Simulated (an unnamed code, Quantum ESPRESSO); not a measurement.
```
! title: Mode couplings of AlAu in the L11 ordering in a second program
! method: DFT PBE, scalar-relativistic, plane waves, PAW (and 1 further level or step)
! program: the unnamed code and Quantum ESPRESSO 7.5
! settings of one run: cutoff 420 eV, 6×6×6 k-mesh, Methfessel-Paxton occupations, smearing width 0.2 eV, 12×12×12 scattering mesh, electron occupations off, 2×2×2 q-mesh
! notes: The structure was built from a prototype and need not be the compound’s stable phase. The program’s warnings: eigensolver not converged. The resistivity is not converged: the component that moves most changes by 25 % between the two finest meshes at 300 K. No spin–orbit coupling, which matters for Au. The structure is a hand-built model. In the run quoted no mode is imaginary at the wavevectors of the 2×2×2 mesh; wavevectors off that mesh are interpolated. Only scattering by harmonic phonons counts; impurities, grain boundaries and thermal expansion are left out. The structure was built by hand as an ordered model, and its stability against other phases was not tested.
! run: PBE, q 2×2×2, k 6×6×6, scattering 12×12×12 (Methfessel–Paxton smearing of 0.2 eV)
! coupling constant λ: 0.567
! log mean phonon energy ħω_log: 10.9 meV
! states at the Fermi level: 0.358 states/eV/spin/cell
! resistivity at 300 K, principal values: 7.38, 9.68, 9.68 μΩ cm
! Drude plasma energy: 8.62 eV
! resistivity times mean free path: 7.96 × 10⁻¹⁶ Ω m²
! change between its two finest scattering meshes: λ 6 %, resistivity at 300 K 25 %
! time of that run: 44 s
! coupling λ by Gaussian sums at 0.2 eV, Quantum ESPRESSO, GBRV, cutoff 612 eV, q 2×2×2, k 8×8×8: 0.705
! coupling λ by Gaussian sums at 0.2 eV, Quantum ESPRESSO, GBRV, cutoff 408 eV, q 2×2×2, k 8×8×8: 0.705
CELL_PARAMETERS angstrom
3.80885 1.57271 1.57271
1.57271 3.80885 1.57271
1.57271 1.57271 3.80885
ATOMIC_POSITIONS crystal
Al 0.00000 0.00000 0.00000
Au 0.50000 0.50000 0.50000
```

Wall times in the study that this comes from, which may hold more runs than are used here (PBE, AlAu, 2 atoms), on shared hosts:

| program | run | k-mesh | cutoff | q-mesh | dense mesh | hardware | runs | wall time |
| --- | --- | --- | --- | --- | --- | --- | --- | --- |
| unnamed code | SCF | 9×9×9 | 420 eV | – | – | 4 threads of Arm Neoverse V2 | 1 | 0.55 s |
| unnamed code | cell relaxation | 12×12×12 | 420 eV | – | – | 4 threads of Arm Neoverse V2 | 2 | 4.5 to 11 s each |
| unnamed code | DFPT phonons and electron-phonon coupling | 6×6×6 | 420 eV | 2×2×2 | 12×12×12 | 4 threads of Arm Neoverse V2 | 1 | 44 s |

Each time is that of one step. Some steps read the files of earlier runs, which need not all be listed here.

[Logs are printed without paths, hosts, clocks, repeated set-up lines and the standing remarks that a program may print on its own settings, such as how far it seeks lower states.]

[Hosts, paths, dates, database ids (printed as entryN), source tags and the programs' standing remarks are cut or masked in the printed files.]
